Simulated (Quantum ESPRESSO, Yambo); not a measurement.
# Excitons of WSe2: kernels and approximations, part 3 of 5

Aim: the absorption spectrum of WSe2 with electron-hole interaction, and what each part of the kernel does.

Quantum ESPRESSO 7.5 and Yambo 5.3.0; PBE and many-body steps on it, plane waves. Known limits of the many-body steps: not at the basis limit; no spin-orbit coupling; bindings not settled in the k mesh.

So far. Step 8 (Triplet (no exchange term)): The lowest triplet lies at 1.694 eV; without spin-orbit coupling triplets are dark, so no spectrum is read. Step 9 (Empty states on the mesh, 9×9×1 mesh, 49 bands): On this mesh the gap is 1.543 eV.

**11. k mesh (9×9×1)**

This step: Bethe-Salpeter equation on PBE with a scissors shift, plane waves, norm-conserving pseudopotentials.

The input, bse4.in:

```
optics
bss
bse
em1s
dipoles
rim_cut
rim_w
RandQpts= 3000000
RandGvec= 100 RL
CUTGeo= "slab z"
RandGvecW= 9 RL
Chimod= "HARTREE"
BSKmod= "SEX"
BSEmod= "resonant"
BSSmod= "d"
BSENGexx= 20 Ry
BSENGBlk= 4 Ry
% BSEQptR
 1 | 1 |
%
% BSEBands
 29 | 35 |
%
% BEnRange
 0 | 5 | eV
%
% BDmRange
 0.05 | 0.05 | eV
%
BEnSteps= 101
% BLongDir
 1 | 0 | 0 |
%
% BndsRnXs
 23 | 49 |
%
NGsBlkXs= 4 Ry
% LongDrXs
 1 | 1 | 0 |
%
% KfnQP_E
 0.903 | 1.0 | 1.0 |
%
WRbsWF
FFTGvecs= 47 Ry
```

The run is started by

```
OMP_NUM_THREADS=2 mpirun -n 4 yambo -F bse4.in -J bse4 -C bse4 > bse4.log
```

The log of the run:

```text
 Yambo, version 5.3.0

 [02] CORE Variables Setup
 =========================

  [... cell, symmetries and grids as in the set-up ...]

  [02.05] Energies & Occupations
  ==============================

  [X] === General ===
  [X] Electronic Temperature                        :  0.000000  0.000000 [eV K]
  [X] Bosonic    Temperature                        :  0.000000  0.000000 [eV K]
  [X] Finite Temperature mode                       : no
  [X] El. density                                   :  0.40539E+24 [cm-3]
  [X] Fermi Level                                   :  2.367109 [eV]

  [X] === Gaps and Widths ===
  [X] Conduction Band Min                           :  1.543319 [eV]
  [X] Valence Band Max                              :  0.000000 [eV]
  [X] Filled Bands                                  :  31
  [X] Empty Bands                                   :   32   49
  [X] Direct Gap                                    :  1.543319 [eV]
  [X] Direct Gap localized at k                     :  12
  [X] Indirect Gap                                  :  1.543319 [eV]
  [X] Indirect Gap between kpts                     :  12  12
  [X] Last valence band width                       :  1.198490 [eV]
  [X] 1st conduction band width                     :  1.345356 [eV]

 [03] Transferred momenta grid and indexing
 ==========================================

 [BZ sampling] Q-grid is User defined and/or read from the database

 IBZ Q-points                                      :  12
 BZ  Q-points                                      :   81

 K/Q-points units:
 rlu = crystal or reduced units; cc = cartesian coordinates; iku = interal k-units

 Q [ 1]         [rlu]:  0.000000  0.000000  0.000000
 Q [ 2]         [rlu]: -0.14944E-16  0.11111       0.0000
[...]
0.111111  0.055556  0.000000 [iku]
    q_min[ 2 ]:  0.14944E-16  0.11111       0.0000     [rlu]
     0.77237E-11  0.11111       0.0000     [iku]
    G-vectors :   9
    G-vectors loaded:   61
    Number of interpolated frequencies:  1

    Evaluating coefficients q = 0

    [09.01.05.02] RIM-W integrals
    =============================

    8 x (sBL volume)        :  0.023737 [a.u.]
    sBZ random points       :  3000000
    Points outside the sBZ  :  24001124
    RL volume               :  0.240340 [a.u.]
    Integrated volume       :  0.240329 [a.u.]

    [09.01.05.03] RIM integrals
    ===========================

    Comparison between head Wc = W - v averages: < Wc > [au] RIM-W/RIM

     < -Wc [Q = 1] > 0.287161E-1 0.457157E-4 * < -Wc [Q = 2] > 0.005399 0.005291
     < -Wc [Q = 3] > 0.001142 0.001126 * < -Wc [Q = 4] > 0.411394E-3 0.407914E-3
     < -Wc [Q = 5] > 0.189226E-3 0.188159E-3 * < -Wc [Q = 6] > 0.001613 0.001586
     < -Wc [Q = 7] > 0.569357E-3 0.563927E-3 * < -Wc [Q = 8] > 0.252492E-3 0.251046E-3
     < -Wc [Q = 9] > 0.128480E-3 0.127925E-3 * < -Wc [Q = 10] > 0.281870E-3 0.280258E-3
     < -Wc [Q = 11] > 0.149283E-3 0.148706E-3 * < -Wc [Q = 12] > 0.886840E-4 0.884115E-4

    Comparison between head Wc = W - v averages: < Wc > [au] RIM-W/RIM

     < -Wc [G = 1,G`=0] > 0.287161E-1 0.457157E-4 * < -Wc [G = 2,G`=0] >-0.001254 0.000000
     < -Wc [G = 3,G`=0] >-0.001254 0.000000 * < -Wc [G = 4,G`=0] >-0.174163E-4  0.00000
     < -Wc [G = 5,G`=0] >-0.174163E-4  0.00000 * < -Wc [G = 6,G`=0] > 0.103127E-3  0.00000
     < -Wc [G = 7,G`=0] > 0.103127E-3  0.00000 * < -Wc [G = 8,G`=0] >-0.111104E-4  0.00000
     < -Wc [G = 9,G`=0] >-0.111104E-4  0.00000

    [09.01.05.04] Screened interaction header I/O
    =============================================

    [09.01.05.05] Main kernel loop
    ==============================

    [09.01.05.06] Wave-Function Phases
    ==================================

    [BSE] WF phases found       :  48.90873 [o/o]

   [09.01.06] BSE solver(s) @q1
   ============================

   [09.01.07] Diago Solver @q1
   ===========================

 [12] Game Over & Game summary
```

Hardware: 4 MPI ranks of Arm Neoverse V1, shared host.

This step gave:

```yaml
transitions_in_the_window: 972
direct_gap_of_the_transition_levels: 2.446 eV
lowest_state: 1.805 eV
first_strong_exciton_over_a_fiftieth_of_the_strongest_listed: 1.805 eV
binding_of_the_lowest_state_below_the_direct_gap: 0.6409 eV
```

The lowest state lies at 1.805 eV, 0.641 eV under the direct gap.

The window of bands is narrower than in the first exciton run, so this row is not like for like with it.

**12. Triplet (no exchange term)**

bse5.in, as its differences from bse4.in of step 11:

```diff
@@ -15,3 +15,3 @@
 BSSmod= "d"
-BSENGexx= 20 Ry
+BSENGexx= 1 RL
 BSENGBlk= 4 Ry
```

The run is started by

```
OMP_NUM_THREADS=2 mpirun -n 4 yambo -F bse5.in -J bse5,bse4_W -C bse5 > bse5.log
```

The log of the run:

```text
 Yambo, version 5.3.0

 [02] CORE Variables Setup
 =========================

  [... cell, symmetries and grids as in the set-up ...]

  [02.05] Energies & Occupations
  ==============================

  [X] === General ===
  [X] Electronic Temperature                        :  0.000000  0.000000 [eV K]
  [X] Bosonic    Temperature                        :  0.000000  0.000000 [eV K]
  [X] Finite Temperature mode                       : no
  [X] El. density                                   :  0.40539E+24 [cm-3]
[...]
13.45406

 [07] Dipoles
 ============

  [07.01] Setup: observables and procedures
  =========================================

  [WARNING] [r,Vnl^pseudo] included in position and velocity dipoles.

  [WARNING] In case H contains other non local terms, these are neglected

 [08] Static Dielectric Matrix
 =============================

    [09.01.05.03] Main kernel loop
    ==============================

    [09.01.05.04] Wave-Function Phases
    ==================================

    [BSE] WF phases found       :  48.90873 [o/o]

   [09.01.06] BSE solver(s) @q1
   ============================

   [09.01.07] Diago Solver @q1
   ===========================

 [12] Game Over & Game summary
```

The lowest triplet lies at 1.778 eV; without spin-orbit coupling triplets are dark, so no spectrum is read.

**13. Empty states on the mesh, 12×12×1 mesh, 49 bands**

This step: Quantum ESPRESSO 7.5; DFT, PBE, plane waves, norm-conserving pseudopotentials.

The input, pw.in:

```
&control
  calculation = 'nscf'
  prefix = 'x'
  outdir = 'o'
  pseudo_dir = 'pseudo'
/
&system
  ibrav = 0
  nat = 3
  ntyp = 2
  ecutwfc = 104.0
  nbnd = 49
  force_symmorphic = .true.
/
&electrons
  conv_thr = 1e-9
  electron_maxstep = 80
  diago_full_acc = .true.
  diago_thr_init = 5e-6
/
ATOMIC_SPECIES
  W 183.84 W.upf
  Se 78.971 Se.upf
CELL_PARAMETERS angstrom
  3.3222559207 -0.0000000002 0.0000000000
  -1.6611279602 2.8771580253 0.0000000000
  0.0000000000 0.0000000000 16.0000000000
ATOMIC_POSITIONS crystal
  W 0.3333333333 0.6666666667 0.5000000000
  Se 0.6666666667 0.3333333333 0.6049054918
  Se 0.6666666667 0.3333333333 0.3950945082
K_POINTS automatic
  12 12 1 0 0 0
```

The run is started by

```
OMP_NUM_THREADS=1 mpirun -n 8 pw.x -nk 4 -in pw.in > pw.out
```

The log of the run:

```text
[banner, memory and clock lines left out]
Program PWSCF v.7.5 starts

     Atomic positions and unit cell read from directory:
     o/x.save/

     Message from routine setup:
     using ibrav=0 with symmetry is DISCOURAGED, use correct ibrav instead

     bravais-lattice index     =            0
     lattice parameter (alat)  =       6.2782  a.u.
     unit-cell volume          =    1032.0801 (a.u.)^3
     number of atoms/cell      =            3
     number of atomic types    =            2
     number of electrons       =        62.00
[...]
-205.5206-205.5206-145.0171-145.0171-145.0171-145.0171-144.9735-144.9735
[...]
16.3612

          k = 0.0000 0.1925 0.0000 ( 18451 PWs)   bands (ev):

  -205.5206-205.5206-145.0171-145.0171-145.0171-145.0171-144.9735-144.9735
[...]
4.8413   4.9938   5.8299   6.9785   7.6042   8.2774   9.5133  10.7188
    11.3023  11.8215  12.7176  13.3420  14.1720  14.5272  15.2600  15.5676
    16.3737

          k = 0.0000 0.2887 0.0000 ( 18472 PWs)   bands (ev):

     [... further k-points ...]

     highest occupied, lowest unoccupied level (ev):     2.3671    3.9104

     XML data file, pseudopotentials, collected wavefunctions
```

Elapsed: 17 s, on 8 MPI ranks; peak memory 0.85 GiB.

Numbers from this step:

* gap: 1.543 eV
* k of the valence top: 0.3333, 0.3333, 0
* k of the conduction bottom: 0.3333, 0.3333, 0
* least direct gap: 1.543 eV
* k points computed: 19
* lowest point of the top converged band, above the valence top: 12.41 eV

On this mesh the gap is 1.543 eV.

**14. Conversion and set-up**

This step: Yambo 5.3.0; conversion and set-up on PBE, plane waves, norm-conserving pseudopotentials.

The run is started by

```
(cd o/x.save; p2y > p2y.log; mv SAVE ../..); yambo > setup.log
```

The log of the run:

```text
 Yambo, version 5.3.0

 [02] CORE Variables Setup
 =========================

  [02.01] Unit cells
  ==================

  Cell kind             :  HCP
  Atoms in the cell     :  W  Se
  number of W  atoms    :  1
  number of Se atoms    :  2

  List of atomic masses
  Mass of W     :  183.8400
  Mass of Se    :  78.97100

  List of atomic coordinates    : [cc]
  W1       : -0.12494E-09   3.6247       15.118      order 1
  Se1       :   3.13908   1.81235  18.28969  order 2
  Se2       :   3.13908   1.81235  11.94593  order 3

[...]
rlu = crystal or reduced units; cc = cartesian coordinates; iku = interal k-units

 Q [ 1]         [rlu]:  0.000000  0.000000  0.000000
 Q [ 2]         [rlu]: -0.11208E-16  0.83333E-01   0.0000
 Q [ 3]         [rlu]: -0.22416E-16  0.16667       0.0000
[...]
Q [ 8]         [rlu]:  0.083333  0.083333  0.000000
 Q [ 9]         [rlu]:  0.083333  0.166667  0.000000
 Q [10]         [rlu]:  0.083333  0.250000  0.000000
     [... 7 further rows ...]
 Q [18]         [rlu]:  0.250000  0.333333  0.000000
 Q [19]         [rlu]:  0.333333  0.333333  0.000000

  [03.01] X indexes
  =================

   [03.01.01] Sigma indexes
   ========================

 [06] Game Over & Game summary
```

**15. k mesh (12×12×1)**

This step: Bethe-Salpeter equation on PBE with a scissors shift, plane waves, norm-conserving pseudopotentials.

bse6.in, as its differences from bse5.in of step 12:

```diff
@@ -15,3 +15,3 @@
 BSSmod= "d"
-BSENGexx= 1 RL
+BSENGexx= 20 Ry
 BSENGBlk= 4 Ry
@@ -21,3 +21,3 @@
 % BSEBands
- 29 | 35 |
+ 29 | 36 |
 %
```

The run is started by

```
OMP_NUM_THREADS=2 mpirun -n 4 yambo -F bse6.in -J bse6 -C bse6 > bse6.log
```

The log of the run:

```text
 Yambo, version 5.3.0

 [02] CORE Variables Setup
 =========================

  [... cell, symmetries and grids as in the set-up ...]

  [02.05] Energies & Occupations
  ==============================

  [X] === General ===
  [X] Electronic Temperature                        :  0.000000  0.000000 [eV K]
  [X] Bosonic    Temperature                        :  0.000000  0.000000 [eV K]
  [X] Finite Temperature mode                       : no
  [X] El. density                                   :  0.40539E+24 [cm-3]
[...]
< -Wc [G = 5,G`=0] >-0.130027E-4  0.00000 * < -Wc [G = 6,G`=0] > 0.664181E-4  0.00000
     < -Wc [G = 7,G`=0] > 0.664181E-4  0.00000 * < -Wc [G = 8,G`=0] >-0.506924E-5  0.00000
     < -Wc [G = 9,G`=0] >-0.506924E-5  0.00000

    [09.01.05.04] Screened interaction header I/O
    =============================================

    [09.01.05.05] Main kernel loop
    ==============================

    [09.01.05.06] Wave-Function Phases
    ==================================

    [BSE] WF phases found       :  52.82346 [o/o]

   [09.01.06] BSE solver(s) @q1
   ============================

   [09.01.07] Diago Solver @q1
   ===========================

 [12] Game Over & Game summary
```

Numbers from this step:

```
transitions in the window                                      : 2160
direct gap of the transition levels                            : 2.446 eV
lowest state                                                   : 1.878 eV
first strong exciton (over a fiftieth of the strongest listed) : 1.878 eV
binding of the lowest state below the direct gap               : 0.5681 eV
```

The lowest state lies at 1.878 eV, 0.568 eV under the direct gap.

**16. Triplet (no exchange term)**

bse7.in, as its differences from bse6.in of step 15:

```diff
@@ -15,3 +15,3 @@
 BSSmod= "d"
-BSENGexx= 20 Ry
+BSENGexx= 1 RL
 BSENGBlk= 4 Ry
```

The run is started by

```
OMP_NUM_THREADS=2 mpirun -n 4 yambo -F bse7.in -J bse7,bse6_W -C bse7 > bse7.log
```

The log of the run:

```text
 Yambo, version 5.3.0

 [02] CORE Variables Setup
 =========================

  [... cell, symmetries and grids as in the set-up ...]

  [02.05] Energies & Occupations
  ==============================

  [X] === General ===
  [X] Electronic Temperature                        :  0.000000  0.000000 [eV K]
  [X] Bosonic    Temperature                        :  0.000000  0.000000 [eV K]
  [X] Finite Temperature mode                       : no
  [X] El. density                                   :  0.40539E+24 [cm-3]
[...]
13.45398

 [07] Dipoles
 ============

  [07.01] Setup: observables and procedures
  =========================================

  [WARNING] [r,Vnl^pseudo] included in position and velocity dipoles.

  [WARNING] In case H contains other non local terms, these are neglected

 [08] Static Dielectric Matrix
 =============================

    [09.01.05.03] Main kernel loop
    ==============================

    [09.01.05.04] Wave-Function Phases
    ==================================

    [BSE] WF phases found       :  52.82346 [o/o]

   [09.01.06] BSE solver(s) @q1
   ============================

   [09.01.07] Diago Solver @q1
   ===========================

 [12] Game Over & Game summary
```

Hardware: 4 MPI ranks.

The lowest triplet lies at 1.855 eV; without spin-orbit coupling triplets are dark, so no spectrum is read.

**17. Empty states on the mesh, 15×15×1 mesh, 49 bands**

This step: Quantum ESPRESSO 7.5; DFT, PBE, plane waves, norm-conserving pseudopotentials.

pw.in: that of step 13 with these lines changed.

```diff
@@ -32,2 +32,2 @@
 K_POINTS automatic
-  12 12 1 0 0 0
+  15 15 1 0 0 0
```

The run is started by

```
OMP_NUM_THREADS=1 mpirun -n 8 pw.x -nk 4 -in pw.in > pw.out
```

The log of the run:

```text
[banner, memory and clock lines left out]
Program PWSCF v.7.5 starts

     Atomic positions and unit cell read from directory:
     o/x.save/

     Message from routine setup:
     using ibrav=0 with symmetry is DISCOURAGED, use correct ibrav instead

     bravais-lattice index     =            0
     lattice parameter (alat)  =       6.2782  a.u.
     unit-cell volume          =    1032.0801 (a.u.)^3
     number of atoms/cell      =            3
     number of atomic types    =            2
     number of electrons       =        62.00
[...]
-205.5206-205.5206-145.0171-145.0171-145.0171-145.0171-144.9735-144.9735
[...]
16.2788

          k = 0.0000 0.1540 0.0000 ( 18463 PWs)   bands (ev):

  -205.5206-205.5206-145.0171-145.0171-145.0171-145.0171-144.9735-144.9735
[...]
4.8651   5.1192   5.6598   6.7963   7.4228   8.0324   9.1930  10.5767
    11.5119  11.6800  12.6517  13.4116  13.7825  14.5948  15.3793  15.4368
    16.5568

          k = 0.0000 0.2309 0.0000 ( 18470 PWs)   bands (ev):

     [... further k-points ...]

     highest occupied, lowest unoccupied level (ev):     2.3671    3.9104

     XML data file, pseudopotentials, collected wavefunctions
```

Run time: 23 s. Hardware: 8 MPI ranks; peak memory 0.85 GiB.

Numbers from this step:

| Property | Result |
| --- | --- |
| gap | 1.543 eV |
| k of the valence top | 0.3333, 0.3333, 0 |
| k of the conduction bottom | 0.3333, 0.3333, 0 |
| least direct gap | 1.543 eV |
| k points computed | 27 |
| lowest point of the top converged band, above the valence top | 12.46 eV |

On this mesh the gap is 1.543 eV.

**18. Conversion and set-up**

This step: Yambo 5.3.0; conversion and set-up on PBE, plane waves, norm-conserving pseudopotentials.

The run is started by

```
(cd o/x.save; p2y > p2y.log; mv SAVE ../..); yambo > setup.log
```

The log of the run:

```text
 Yambo, version 5.3.0

 [02] CORE Variables Setup
 =========================

  [02.01] Unit cells
  ==================

  Cell kind             :  HCP
  Atoms in the cell     :  W  Se
  number of W  atoms    :  1
  number of Se atoms    :  2

  List of atomic masses
  Mass of W     :  183.8400
  Mass of Se    :  78.97100

  List of atomic coordinates    : [cc]
  W1       : -0.12494E-09   3.6247       15.118      order 1
  Se1       :   3.13908   1.81235  18.28969  order 2
  Se2       :   3.13908   1.81235  11.94593  order 3

[...]
rlu = crystal or reduced units; cc = cartesian coordinates; iku = interal k-units

 Q [ 1]         [rlu]:  0.000000  0.000000  0.000000
 Q [ 2]         [rlu]: -0.89663E-17  0.66667E-01   0.0000
 Q [ 3]         [rlu]: -0.17933E-16  0.13333       0.0000
[...]
Q [ 8]         [rlu]: -0.62764E-16  0.46667       0.0000
 Q [ 9]         [rlu]:  0.066667  0.066667  0.000000
 Q [10]         [rlu]:  0.066667  0.133333  0.000000
     [... 15 further rows ...]
 Q [26]         [rlu]:  0.266667  0.333333  0.000000
 Q [27]         [rlu]:  0.333333  0.333333  0.000000

  [03.01] X indexes
  =================

   [03.01.01] Sigma indexes
   ========================

 [06] Game Over & Game summary
```

**19. k mesh (15×15×1)**

This step: Bethe-Salpeter equation on PBE with a scissors shift, plane waves, norm-conserving pseudopotentials.

bse8.in, as its differences from bse7.in of step 16:

```diff
@@ -15,3 +15,3 @@
 BSSmod= "d"
-BSENGexx= 1 RL
+BSENGexx= 20 Ry
 BSENGBlk= 4 Ry
@@ -21,3 +21,3 @@
 % BSEBands
- 29 | 36 |
+ 29 | 35 |
 %
```

The run is started by

```
OMP_NUM_THREADS=2 mpirun -n 4 yambo -F bse8.in -J bse8 -C bse8 > bse8.log
```

The log of the run:

```text
 Yambo, version 5.3.0

 [02] CORE Variables Setup
 =========================

  [... cell, symmetries and grids as in the set-up ...]

  [02.05] Energies & Occupations
  ==============================

  [X] === General ===
  [X] Electronic Temperature                        :  0.000000  0.000000 [eV K]
  [X] Bosonic    Temperature                        :  0.000000  0.000000 [eV K]
  [X] Finite Temperature mode                       : no
  [X] El. density                                   :  0.40539E+24 [cm-3]
[...]
< -Wc [G = 5,G`=0] >-0.870798E-5  0.00000 * < -Wc [G = 6,G`=0] > 0.457243E-4  0.00000
     < -Wc [G = 7,G`=0] > 0.457243E-4  0.00000 * < -Wc [G = 8,G`=0] >-0.269217E-5  0.00000
     < -Wc [G = 9,G`=0] >-0.269217E-5  0.00000

    [09.01.05.04] Screened interaction header I/O
    =============================================

    [09.01.05.05] Main kernel loop
    ==============================

    [09.01.05.06] Wave-Function Phases
    ==================================

    [BSE] WF phases found       :  54.54145 [o/o]

   [09.01.06] BSE solver(s) @q1
   ============================

   [09.01.07] Diago Solver @q1
   ===========================

 [12] Game Over & Game summary
```

This step gave:

- transitions in the window: 2700
- direct gap of the transition levels: 2.446 eV
- lowest state: 1.932 eV
- first strong exciton (over a fiftieth of the strongest listed): 1.932 eV
- binding of the lowest state below the direct gap: 0.5148 eV

The lowest state lies at 1.932 eV, 0.515 eV under the direct gap.

The Im polarisability of the sheet has structure finer than the step of the table below, so its rows give means over 0.2 eV, whole bins alone (the curve runs from 0 to 5 eV). Peaks (eV: height): BSE 1.95: 13.9, 2.25: 16.7, 2.75: 51.6, 3.30: 29.4, 3.85: 38.6, 4.30: 22.4; no electron-hole interaction 2.45: 7.43, 2.80: 21.0, 3.50: 34.8, 4.20: 20.3, 4.50: 22.1, 4.85: 25.4.

Sheet polarisability (bohr); field along x; broadening 0.05 eV; transition window only. Limits: finite bands, cutoff and mesh; no spin-orbit coupling; exciton not shown settled in the k mesh. Im polarisability of the sheet against photon energy; means over each step:

```tsv
photon energy (eV)	BSE	no electron-hole interaction
0.2	0.0995	0.0599
0.4	0.117	0.0674
0.6	0.139	0.0766
0.8	0.170	0.0879
1.0	0.215	0.102
1.2	0.286	0.121
1.4	0.417	0.147
1.6	0.758	0.184
1.8	3.73	0.243
2.0	8.04	0.355
2.2	10.8	0.703
2.4	4.72	4.06
2.6	15.2	3.01
2.8	39.3	12.0
3.0	20.7	3.55
3.2	20.1	9.24
3.4	18.1	25.6
3.6	12.0	26.4
3.8	26.0	15.9
4.0	14.4	15.0
4.2	15.6	17.7
4.4	14.6	15.0
4.6	8.58	15.6
4.8	7.64	17.7
```

The window of bands is narrower than in the first exciton run, so this row is not like for like with it.

(Part 3 of 5 ends here.)

[Paths, hosts, dates, memory and timing lines, banners, echoed tables and standing remarks are left out of the program output.]

[Logs are printed without paths, hosts, clocks, repeated set-up lines and the standing remarks that a program may print on its own settings, such as how far it seeks lower states.]

[Runs of the session that timed out or met a known fault of the program may be left out.]

[Hosts, paths, dates, database ids (printed as entryN), source tags and the programs' standing remarks are cut or masked in the printed files.]
